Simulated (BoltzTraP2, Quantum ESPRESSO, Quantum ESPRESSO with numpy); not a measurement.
# YSb (invented, zincblende type): band edges, effective masses and transport, part 5 of 6

How do electrons and holes move in YSb (invented, zincblende type)? Find the band edges, their curvature and the transport coefficients against doping.

Quantum ESPRESSO 7.5; DFT PBE, scalar-relativistic, plane waves, SSSP efficiency pseudopotentials.

So far, gap on the ground-state mesh (eV): step 2 (a first look on a coarse mesh) 1.60; step 3 (relaxing the structure) 1.47. The relaxed cell has a = 6.950 Å (conventional setting).

### 7. Curvature at the band edges

Central differences along 13 directions give the curvature at each extremum. Two step lengths are used, which the caption names.

Input file bands.in:

```
&CONTROL
  verbosity = 'high'
  calculation = 'bands'
  prefix      = 'x'
  outdir      = './tmp'
  pseudo_dir  = './pseudo'
/
&SYSTEM
  nbnd = 21
  ibrav       = 0
  nat         = 2
  ntyp        = 2
  ecutwfc     = 45.0
  ecutrho     = 360.0
  occupations = 'fixed'
/
&ELECTRONS
  diago_full_acc = .true.
  diago_thr_init = 1.0d-9
  conv_thr         = 1.0d-12
  mixing_beta      = 0.7
  electron_maxstep = 100
/
ATOMIC_SPECIES
 Y      88.9058  Y.upf
 Sb    121.7600  Sb.upf
CELL_PARAMETERS angstrom
     0.000000000    3.474765682    3.474765682
     3.474765682    0.000000000    3.474765682
     3.474765682    3.474765682    0.000000000
ATOMIC_POSITIONS crystal
 Y      0.000000000   0.000000000   0.000000000
 Sb     0.250000000   0.250000000   0.250000000
K_POINTS crystal
 106
   0.000000000 -0.500000000 -0.500000000 1
   0.000000000 -0.477878955 -0.477878955 1
   0.022121045 -0.500000000 -0.477878955 1
   0.022121045 -0.477878955 -0.500000000 1
   0.015641941 -0.484358059 -0.468716118 1
  -0.015641941 -0.484358059 -0.500000000 1
   0.015641941 -0.468716118 -0.484358059 1
  -0.015641941 -0.500000000 -0.484358059 1
      [... 98 more points cut here ...]
```

The run is started by

```bash
$ OMP_NUM_THREADS=1 mpirun -n 4 pw.x -nk 4 -in bands.in > bands.out
```

Output:

```text
[banner, memory and clock lines left out]
Program PWSCF v.7.5

     Atomic positions and unit cell read from directory:
     ./tmp/x.save/

     Message from routine setup:
     using ibrav=0 with symmetry is DISCOURAGED, use correct ibrav instead

     G-vector sticks info

     bravais-lattice index     =            0
     lattice parameter (alat)  =       9.2862  a.u.
     unit-cell volume          =     566.2434 (a.u.)^3
     number of atoms/cell      =            2
     number of atomic types    =            2
     number of electrons       =        26.00
     number of Kohn-Sham states=           21
     kinetic-energy cutoff     =      45.0000  Ry
     charge density cutoff     =     360.0000  Ry
     Exchange-correlation=  SLA  PW   PBX  PBC
                           (   1   4   3   4   0   0   0)

     celldm(1)=   9.286229  celldm(2)=   0.000000  celldm(3)=   0.000000
     celldm(4)=   0.000000  celldm(5)=   0.000000  celldm(6)=   0.000000

     crystal axes: (cart. coord. in units of alat)
               a(1) = (   0.000000   0.707107   0.707107 )
               a(2) = (   0.707107   0.000000   0.707107 )
               a(3) = (   0.707107   0.707107   0.000000 )

     reciprocal axes: (cart. coord. in units 2 pi/alat)
               b(1) = ( -0.707107  0.707107  0.707107 )
               b(2) = (  0.707107 -0.707107  0.707107 )
               b(3) = (  0.707107  0.707107 -0.707107 )

     PseudoPot. # 1 for Y  read from file:
     ./pseudo/Y.upf
     Pseudo is Ultrasoft + core correction, Zval = 11.0
     Using radial grid of  885 points,  6 beta functions with:
                l(1) =   0
                l(2) =   0
                l(3) =   1
                l(4) =   1
                l(5) =   2
                l(6) =   2
     Q(r) pseudized with  6 coefficients,  rinner =    1.200   1.200   1.200
                                                       1.200   1.200

     PseudoPot. # 2 for Sb read from file:
     ./pseudo/Sb.upf
     Pseudo is Ultrasoft + core correction, Zval = 15.0
     Using radial grid of  891 points,  6 beta functions with:
                l(1) =   0
                l(2) =   0
                l(3) =   1
                l(4) =   1
                l(5) =   2
                l(6) =   2
     Q(r) pseudized with  8 coefficients,  rinner =    1.350   1.350   1.350
                                                       1.350   1.350

     atomic species   valence    mass     pseudopotential
     Y                11.00    88.90580     Y ( 1.00)
     Sb               15.00   121.76000     Sb( 1.00)

     24 Sym. Ops. (no inversion) found

   Cartesian axes

     site n.     atom                  positions (alat units)
         1        Y      tau(   1) = (   0.0000000   0.0000000   0.0000000  )
         2        Sb     tau(   2) = (   0.3535534   0.3535534   0.3535534  )

   Crystallographic axes

     site n.     atom                  positions (cryst. coord.)
         1        Y      tau(   1) = (  0.0000000  0.0000000  0.0000000  )
         2        Sb     tau(   2) = (  0.2500000  0.2500000  0.2500000  )

     number of k points=   106
                       cart. coord. in units 2pi/alat
        k(    1) = (  -0.7071068   0.0000000   0.0000000), wk =   0.0188679
        k(    2) = (  -0.6758229  -0.0000000   0.0000000), wk =   0.0188679
        k(    3) = (  -0.7071068   0.0312839   0.0000000), wk =   0.0188679
        k(    4) = (  -0.7071068   0.0000000   0.0312839), wk =   0.0188679
        k(    5) = (  -0.6849857   0.0221210   0.0000000), wk =   0.0188679
        k(    6) = (  -0.6849857  -0.0221210   0.0000000), wk =   0.0188679
        [...]

                       cryst. coord.
        k(    1) = (   0.0000000  -0.5000000  -0.5000000), wk =   0.0188679
        k(    2) = (   0.0000000  -0.4778790  -0.4778790), wk =   0.0188679
        k(    3) = (   0.0221210  -0.5000000  -0.4778790), wk =   0.0188679
        k(    4) = (   0.0221210  -0.4778790  -0.5000000), wk =   0.0188679
        k(    5) = (   0.0156419  -0.4843581  -0.4687161), wk =   0.0188679
        k(    6) = (  -0.0156419  -0.4843581  -0.5000000), wk =   0.0188679
        [...]

     Dense  grid:    65427 G-vectors     FFT dimensions: (  60,  60,  60)

     Smooth grid:    23049 G-vectors     FFT dimensions: (  40,  40,  40)

     Dynamical RAM for                 wfc:       0.92 MB

     Dynamical RAM for     wfc (w. buffer):       0.92 MB

     Dynamical RAM for           str. fact:       2.00 MB

     Dynamical RAM for           local pot:       0.00 MB

     Dynamical RAM for          nlocal pot:       1.59 MB

     Dynamical RAM for                qrad:       3.05 MB

     Dynamical RAM for          rho,v,vnew:       7.94 MB

     Dynamical RAM for           G-vectors:       3.92 MB

     Dynamical RAM for          h,s,v(r/c):       0.08 MB

     Dynamical RAM for          <psi|beta>:       0.01 MB

     Dynamical RAM for                 psi:       1.85 MB

     Dynamical RAM for                hpsi:       1.85 MB

     Dynamical RAM for                spsi:       1.85 MB

     Dynamical RAM for      wfcinit/wfcrot:       1.86 MB

     Dynamical RAM for           addusdens:      47.42 MB

     Check: negative core charge=   -0.000004

     The potential is recalculated from file :
     ./tmp/x.save/charge-density

     negative rho (up, down):  4.255E-02 0.000E+00
     Starting wfcs are   22 randomized atomic wfcs

     Band Structure Calculation
     Davidson diagonalization with overlap

     Computing kpt #:     1  of    27 on this pool

     Computing kpt #:     2  of    27 on this pool

     Computing kpt #:     3  of    27 on this pool

     Computing kpt #:     4  of    27 on this pool

     Computing kpt #:     5  of    27 on this pool

     Computing kpt #:     6  of    27 on this pool

     Computing kpt #:     7  of    27 on this pool

     Computing kpt #:     8  of    27 on this pool

     Computing kpt #:     9  of    27 on this pool

     Computing kpt #:    10  of    27 on this pool

     Computing kpt #:    11  of    27 on this pool

     Computing kpt #:    12  of    27 on this pool

     Computing kpt #:    13  of    27 on this pool

     Computing kpt #:    14  of    27 on this pool

     Computing kpt #:    15  of    27 on this pool

     Computing kpt #:    16  of    27 on this pool

[...]
Computing kpt #:    20  of    27 on this pool

     Computing kpt #:    21  of    27 on this pool

     Computing kpt #:    22  of    27 on this pool

     Computing kpt #:    23  of    27 on this pool

     Computing kpt #:    24  of    27 on this pool

     Computing kpt #:    25  of    27 on this pool

     Computing kpt #:    26  of    27 on this pool

     Computing kpt #:    27  of    27 on this pool

     ethr =  1.00E-09,  avg # of iterations = 33.3

     End of band structure calculation

          k =-0.7071 0.0000 0.0000 (  2874 PWs)   bands (ev):

   -37.1494 -21.4821 -21.4821 -21.4773 -21.4632 -21.4616 -17.1440 -17.1184
   -17.1184  -1.9389   3.4276   5.2493   5.2493   6.7178   7.8995   8.6000
     8.7622   8.7622  12.1082  12.7948  14.8462

          k =-0.6758-0.0000 0.0000 (  2890 PWs)   bands (ev):

   -37.1494 -21.4821 -21.4821 -21.4773 -21.4632 -21.4616 -17.1438 -17.1183
   -17.1183  -1.9427   3.4307   5.2455   5.2455   6.7205   7.9179   8.5966
     8.7732   8.7732  12.0825  12.7923  14.8346

          k =-0.7071 0.0313 0.0000 (  2884 PWs)   bands (ev):

   -37.1494 -21.4821 -21.4821 -21.4773 -21.4632 -21.4616 -17.1439 -17.1184
   -17.1184  -1.9389   3.4336   5.2347   5.2477   6.7194   7.9001   8.5794
     8.7659   8.7983  12.1119  12.7956  14.8225

          k =-0.7071 0.0000 0.0313 (  2884 PWs)   bands (ev):

   -37.1494 -21.4821 -21.4821 -21.4773 -21.4632 -21.4616 -17.1439 -17.1184
   -17.1184  -1.9389   3.4336   5.2347   5.2477   6.7194   7.9001   8.5794
     8.7659   8.7983  12.1119  12.7956  14.8225

     [... levels at further points cut ...]
          k =-0.6710-0.0361-0.0361 (  2899 PWs)   bands (ev):

   -37.1494 -21.4822 -21.4821 -21.4773 -21.4632 -21.4617 -17.1436 -17.1186
   -17.1181  -1.9439   3.4478   5.2056   5.2408   6.7275   7.9234   8.5494
     8.8217   8.8290  12.0841  12.7929  14.7630

     XML data file, pseudopotentials, collected wavefunctions
```

It took 16 s on 4 MPI ranks of Arm Neoverse V1, shared host; peak memory 0.11 GiB.

This step gave:

- gap: 1.468 eV
- least direct gap at the extrema: 1.468 eV

Principal masses from central differences at 0.008 and 0.03 1/Å; none where several bands meet, where no mass tensor could be fitted or where the gap at the point is too small for a parabola; 0.04 and 0.08 1/Å away from Γ, where the plane-wave count jumps with k. Band extrema:

| band | point | k1 | k2 | k3 | valleys in the zone | degeneracy | E - E_VBM (eV) | direct gap there (eV) | m1 (m_e) | m2 (m_e) | m3 (m_e) | DOS mass of one valley (m_e) | conductivity mass (m_e) | non-parabolicity (1/eV) |
| --- | --- | --- | --- | --- | --- | --- | --- | --- | --- | --- | --- | --- | --- | --- |
| conduction | X | 0 | -0.5 | -0.5 | 3 | 1 | 1.468 | 1.468 | 2.14 | 3.59 | 3.59 | 3.02 | 2.93 | - |
| valence | X | 0 | -0.5 | -0.5 | 3 | 2 | 0 | 1.468 | - | - | - | - | - | - |

Cartesian directions of the cell. Directional masses, by row:

| band | point | branch from the edge | offset from the edge (eV) | m along 100 (m_e) | m along 010 (m_e) | m along 001 (m_e) | m along 110 (m_e) | m along 101 (m_e) | m along 011 (m_e) | m along 111 (m_e) |
| --- | --- | --- | --- | --- | --- | --- | --- | --- | --- | --- |
| conduction | X | 1 | 0 | 2.23 | 3.71 | 3.71 | 2.65 | 2.65 | 3.63 | 2.88 |
| valence | X | 1 | 0 | 1.62 | 3.87 | 3.87 | 2.29 | 2.29 | 4.56 | 2.84 |
| valence | X | 2 | 0 | 1.62 | 0.419 | 0.419 | 0.665 | 0.665 | 0.412 | 0.548 |

Band alignment, in eV, zero at the valence-band maximum:

|  | energy (eV) |
| --- | --- |
| conduction X | 1.47 |
| valence X | 0.00 |
| valence X | 0.00 |

The refined gap is 1.468 eV, within a few meV of the value on the ground-state mesh. Spin–orbit coupling is left out, and with these heavy atoms it can move the edges and change the masses.

### 8. Boltzmann transport at constant relaxation time

The bands are interpolated by star functions and summed on a fine mesh. With rigid bands and one relaxation time τ, the Seebeck coefficient is free of τ and the conductivities scale with it.

This step: DFT PBE, scalar-relativistic, plane waves, SSSP efficiency pseudopotentials (Quantum ESPRESSO with numpy post-processing).

Numbers from this step:

```yaml
hole_density_of_states_mass_at_300_k: 8.49 m_e, all valleys
electron_density_of_states_mass_at_300_k: 5.04 m_e, all valleys; rough where light
gap_used: 1.468 eV
```

Rigid bands, constant relaxation time; rows that the mesh does not resolve are left out; x, y and z agree. Transport, by row, the first 40 of 48 rows:

| T (K) | doping (cm^-3, + holes) | mu - E_VBM (eV) | S x (uV/K) | sigma/tau x (1/(Ω m s)) | kappa_e/tau x (W/(m K s)) | S² sigma/tau x (W/(m K² s)) | R_H, B along z (cm³/C) | Lorenz number (1e-8 V²/K²) | conductivity mass (m_e) | minority/majority carriers | mean S with tau ~ 1/DOS (uV/K) |
| --- | --- | --- | --- | --- | --- | --- | --- | --- | --- | --- | --- |
| 300 | -1.00e21 | 1.536 | -128.7 | 1.95e19 | 1.11e14 | 3.22e11 | -0.00416 | 1.91 | 1.45 | 9.90e-27 | -118.7 |
| 300 | -3.00e20 | 1.48 | -224.1 | 5.35e18 | 3.02e13 | 2.69e11 | -0.0148 | 1.88 | 1.58 | 2.80e-25 | -198.4 |
| 300 | -1.00e20 | 1.445 | -315.9 | 1.72e18 | 9.66e12 | 1.72e11 | -0.0455 | 1.87 | 1.64 | 3.30e-24 | -285.6 |
| 300 | -3.00e19 | 1.411 | -418.7 | 5.10e17 | 2.85e12 | 8.94e10 | -0.153 | 1.86 | 1.66 | 4.00e-23 | -386.7 |
| 300 | -1.00e19 | 1.382 | -513 | 1.69e17 | 9.45e11 | 4.46e10 | -0.461 | 1.86 | 1.66 | 3.70e-22 | -480.6 |
| 300 | -3.00e18 | 1.351 | -616.7 | 5.07e16 | 2.83e11 | 1.93e10 | -1.54 | 1.86 | 1.67 | 4.20e-21 | -584.1 |
| 300 | -1.00e18 | 1.323 | -711.3 | 1.69e16 | 9.43e10 | 8.55e9 | -4.61 | 1.86 | 1.67 | 3.80e-20 | -678.7 |
| 300 | -1.00e17 | 1.263 | -909.7 | 1.69e15 | 9.43e9 | 1.40e9 | -46.1 | 1.86 | 1.67 | 3.80e-18 | -877.1 |
| 300 | 1.00e17 | 0.2258 | 961.6 | 9.60e14 | 4.77e9 | 8.88e8 | 117 | 1.66 | 2.93 | 3.80e-18 | 895.7 |
| 300 | 1.00e18 | 0.1662 | 763.2 | 9.60e15 | 4.77e10 | 5.59e9 | 11.7 | 1.66 | 2.94 | 3.80e-20 | 697.3 |
| 300 | 3.00e18 | 0.1378 | 668.5 | 2.88e16 | 1.43e11 | 1.29e10 | 3.9 | 1.66 | 2.94 | 4.20e-21 | 602.7 |
| 300 | 1.00e19 | 0.1066 | 564.9 | 9.59e16 | 4.77e11 | 3.06e10 | 1.17 | 1.66 | 2.94 | 3.80e-22 | 499.1 |
| 300 | 3.00e19 | 0.0779 | 470.6 | 2.87e17 | 1.43e12 | 6.36e10 | 0.39 | 1.66 | 2.94 | 4.10e-23 | 405 |
| 300 | 1.00e20 | 0.046 | 368.2 | 9.50e17 | 4.75e12 | 1.29e11 | 0.118 | 1.67 | 2.97 | 3.60e-24 | 303.1 |
| 300 | 3.00e20 | 0.0152 | 277 | 2.79e18 | 1.41e13 | 2.14e11 | 0.0395 | 1.68 | 3.03 | 3.70e-25 | 213.6 |
| 300 | 1.00e21 | -0.0235 | 183.9 | 8.71e18 | 4.50e13 | 2.95e11 | 0.0122 | 1.72 | 3.24 | 2.50e-26 | 127.5 |
| 600 | -1.00e21 | 1.514 | -180.7 | 2.01e19 | 1.92e14 | 6.56e11 | -0.00385 | 1.59 | 1.4 | 3.90e-13 | -179.7 |
| 600 | -3.00e20 | 1.431 | -284.8 | 5.84e18 | 5.38e13 | 4.74e11 | -0.0133 | 1.54 | 1.45 | 6.50e-12 | -277.5 |
| 600 | -1.00e20 | 1.369 | -379.5 | 1.93e18 | 1.76e13 | 2.77e11 | -0.0405 | 1.52 | 1.46 | 6.50e-11 | -370 |
| 600 | -3.00e19 | 1.305 | -483.3 | 5.76e17 | 5.24e12 | 1.34e11 | -0.136 | 1.52 | 1.47 | 7.50e-10 | -473 |
| 600 | -1.00e19 | 1.247 | -578 | 1.92e17 | 1.74e12 | 6.40e10 | -0.407 | 1.52 | 1.47 | 6.80e-9 | -567.4 |
| 600 | -3.00e18 | 1.185 | -681.7 | 5.74e16 | 5.23e11 | 2.67e10 | -1.36 | 1.52 | 1.47 | 7.60e-8 | -671.1 |
| 600 | -1.00e18 | 1.128 | -776.4 | 1.92e16 | 1.74e11 | 1.15e10 | -4.08 | 1.52 | 1.47 | 6.80e-7 | -765.7 |
| 600 | -1.00e17 | 1.009 | -974.8 | 1.92e15 | 1.77e10 | 1.82e9 | -40.7 | 1.54 | 1.47 | 6.80e-5 | -964.1 |
| 600 | 1.00e17 | 0.5131 | 1045 | 7.33e14 | 6.60e9 | 8.00e8 | 140 | 1.5 | 3.85 | 6.80e-5 | 1003 |
| 600 | 1.00e18 | 0.394 | 846.7 | 7.32e15 | 5.97e10 | 5.25e9 | 14.1 | 1.36 | 3.85 | 6.80e-7 | 806.1 |
| 600 | 3.00e18 | 0.3372 | 752 | 2.20e16 | 1.79e11 | 1.24e10 | 4.69 | 1.36 | 3.85 | 7.60e-8 | 711.5 |
| 600 | 1.00e19 | 0.2749 | 648.3 | 7.32e16 | 5.96e11 | 3.08e10 | 1.41 | 1.36 | 3.85 | 6.80e-9 | 607.8 |
| 600 | 3.00e19 | 0.2179 | 553.7 | 2.20e17 | 1.79e12 | 6.73e10 | 0.469 | 1.36 | 3.85 | 7.60e-10 | 513.4 |
| 600 | 1.00e20 | 0.1551 | 450.2 | 7.29e17 | 5.95e12 | 1.48e11 | 0.141 | 1.36 | 3.86 | 6.70e-11 | 410.4 |
| 600 | 3.00e20 | 0.0968 | 356.3 | 2.17e18 | 1.78e13 | 2.75e11 | 0.0473 | 1.37 | 3.9 | 7.30e-12 | 317.8 |
| 600 | 1.00e21 | 0.0292 | 254.9 | 7.01e18 | 5.88e13 | 4.56e11 | 0.0145 | 1.4 | 4.02 | 5.90e-13 | 221.2 |
| 900 | -1.00e21 | 1.481 | -208.8 | 2.02e19 | 2.59e14 | 8.79e11 | -0.00357 | 1.43 | 1.4 | 1.90e-8 | -211.3 |
| 900 | -3.00e20 | 1.368 | -313.9 | 5.98e18 | 7.40e13 | 5.89e11 | -0.0123 | 1.38 | 1.41 | 2.70e-7 | -313.9 |
| 900 | -1.00e20 | 1.278 | -409 | 1.98e18 | 2.43e13 | 3.32e11 | -0.0372 | 1.36 | 1.42 | 2.60e-6 | -408.1 |
| 900 | -3.00e19 | 1.183 | -512.9 | 5.94e17 | 7.28e12 | 1.56e11 | -0.124 | 1.36 | 1.42 | 3.00e-5 | -511.7 |
| 900 | -1.00e19 | 1.097 | -607.5 | 1.98e17 | 2.48e12 | 7.31e10 | -0.373 | 1.39 | 1.42 | 2.70e-4 | -606.2 |
| 900 | -3.00e18 | 1.004 | -709.2 | 5.96e16 | 9.32e11 | 3.00e10 | -1.24 | 1.74 | 1.42 | 0.003 | -709.2 |
| 900 | -1.00e18 | 0.9202 | -787.6 | 2.05e16 | 8.46e11 | 1.27e10 | -3.54 | 4.59 | 1.41 | 0.026 | -797.6 |
| 900 | -1.00e17 | 0.8016 | -638.4 | 5.17e15 | 2.42e12 | 2.11e9 | -9.31 | 52.1 | - | 0.55 | -836.7 |

Mean of the diagonal. The Seebeck coefficient by p-type doping:

| p-type doping (cm^-3) | 300 K (μV/K) | 600 K (μV/K) | 900 K (μV/K) |
| --- | --- | --- | --- |
| 1.0e17 | 962 | 1045 | -256 |
| 1.0e18 | 763 | 847 | 734 |
| 3.0e18 | 668 | 752 | 774 |
| 1.0e19 | 565 | 648 | 688 |
| 3.0e19 | 471 | 554 | 594 |
| 1.0e20 | 368 | 450 | 491 |
| 3.0e20 | 277 | 356 | 397 |
| 1.0e21 | 184 | 255 | 294 |

The density of states has structure finer than the step of the table below, so its rows give means over 0.1 eV, whole bins alone (the curve runs from -1.5 to 2.96 eV). Peaks (eV: height): -0.42: 7.80, -0.28: 7.17, 2.68: 8.36.

The density of states by energy, zero at the valence-band maximum; means over each step:

| energy (eV) | density of states (states/eV/cell) |
| --- | --- |
| -1.4 | 4.88 |
| -1.3 | 2.87 |
| -1.2 | 1.48 |
| -1.1 | 0.491 |
| -1.0 | 1.05 |
| -0.9 | 1.51 |
| -0.8 | 1.80 |
| -0.7 | 2.16 |
| -0.6 | 2.55 |
| -0.5 | 4.55 |
| -0.4 | 6.89 |
| -0.3 | 6.26 |
| -0.2 | 6.82 |
| -0.1 | 6.29 |
| 0.0 | 1.02 |
| 0.1 | 0 |
| 0.2 | 0 |
| 0.3 | 0 |
| 0.4 | 0 |
| 0.5 | 0 |
| 0.6 | 0 |
| 0.7 | 0 |
| 0.8 | 0 |
| 0.9 | 0 |
| 1.0 | 0 |
| 1.1 | 0 |
| 1.2 | 0 |
| 1.3 | 0 |
| 1.4 | 0.00105 |
| 1.5 | 0.969 |
| 1.6 | 1.77 |
| 1.7 | 1.62 |
| 1.8 | 1.53 |
| 1.9 | 1.50 |
| 2.0 | 1.49 |
| 2.1 | 1.50 |
| 2.2 | 1.57 |
| 2.3 | 1.71 |
| 2.4 | 2.13 |
| 2.5 | 1.94 |
| 2.6 | 2.40 |
| 2.7 | 6.62 |
| 2.8 | 5.55 |
| 2.9 | 4.30 |

Settings: bands on 16×16×16 points, 940 star functions (5 a point), sums on 99×99×99; no shift of the gap.

The thermal density-of-states mass of electrons, 5.0 mₑ, differs from 6.3 mₑ from the curvature and the valley count: the parabola holds only over less than kT, as along a flat, narrow band, or the sum near the edge is coarse.

(Continued in part 6 of 6.)

[Launcher and loader lines and one remark on files are left out of these logs.]

[Logs are printed without paths, hosts, clocks, repeated set-up lines and the standing remarks that a program may print on its own settings, such as how far it seeks lower states.]

[Hosts, paths, dates, database ids (printed as entryN), source tags and the programs' standing remarks are cut or masked in the printed files.]
